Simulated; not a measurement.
## WS2 monolayer (2H): heat capacity C_V against temperature, fitted and tested on a withheld row

System: WS2 monolayer (2H), 1 W and 2 S in the cell. Cell as run: a = 3.125, b = 3.125, c = 30.000 Å, angles 90.0, 90.0, 120.0°, 3 atoms. From the study “WS2 monolayer (2H): phonons and vibrational spectra”.

Method: DFT LDA, scalar-relativistic, plane waves, PAW. Settings shared by all rows: cutoff 420 eV, 12×12×1 k-mesh, 6×6×1 q-mesh, fixed occupations. Values taken over the cell's volume include its vacuum. The program's warnings: phonon interpolation lacks quadrupole term. Without the field, the optical modes at Γ span 299 to 443 cm⁻¹. In a sheet or slab the interpolated bending branch near Γ is rough, since the rotational sum rule isn't imposed. Spin-orbit coupling is left out, which can matter for the heavy elements here. The starting cell was built on a prototype and not taken from a measurement. These are harmonic frequencies at zero temperature: anharmonic shifts, linewidths and thermal expansion are left out.

Harmonic thermodynamic functions per atom, from the density of states. Interpolated from a 6×6×1 q mesh.

Computed values, one withheld:

```
temperature (K)  heat capacity C_V (J/mol-atom/K)
              0                              0.00
            100                              8.78
            200                             17.39
            300                             21.00
            400                             22.58
            500                                 ?
            600                             23.84
            700                             24.12
            800                             24.31
            900                             24.43
           1000                             24.53
```

Q: Choose a law, fit it, and give the withheld heat capacity C_V (temperature = 500 K).

**Law.** At high temperature the harmonic heat capacity approaches 3R as C_V = 3R (1 − Θ²/20T² + b/T⁴), a parabola in 1/T², with Θ the second-moment Debye temperature. Only rows above 0.85 × 3R are used. In symbols, C_V = c0 + c1 w + c2 w², w = 10⁴/T², with heat capacity C_V in J/mol-atom/K.

**Fit.** Least squares on 6 rows gives c0 = 24.9272, c1 = -40.4304 and c2 = 46.0207.

```
temperature (K)         w  computed     fit  computed − fit
            400    0.0625     22.58  22.580           0.000
            600  0.027778     23.84  23.840           0.000
            700  0.020408     24.12  24.121          -0.001
            800  0.015625     24.31  24.307           0.003
            900  0.012346     24.43  24.435          -0.005
           1000      0.01     24.53  24.527           0.003
```

The intercept, 24.93, stands against 3R = 24.94 J/(mol K). From the linear term, Θ = √(−20 × 10⁴ c1 / c0) = 570 K.

**Prediction.** At temperature = 500 K, w = 0.04, so the law predicts 23.384 J/mol-atom/K. The computed value is 23.38 J/mol-atom/K, within one unit of its last digit of the prediction. The row lies between fitted rows, so this is an interpolation. The miss is of the size of the rounding of the printed values.

Run time: 6 min on 8 threads of AMD EPYC 7R43 (Zen 3), shared host (DFPT phonons, LDA, WS2, 3 atoms, k-mesh 12×12×1, cutoff 420 eV, q-mesh 6×6×1).

[Logs are printed without paths, hosts, clocks, repeated set-up lines and the standing remarks that a program may print on its own settings, such as how far it seeks lower states.]

[Hosts, paths, dates, database ids (printed as entryN), source tags and the programs' standing remarks are cut or masked in the printed files.]
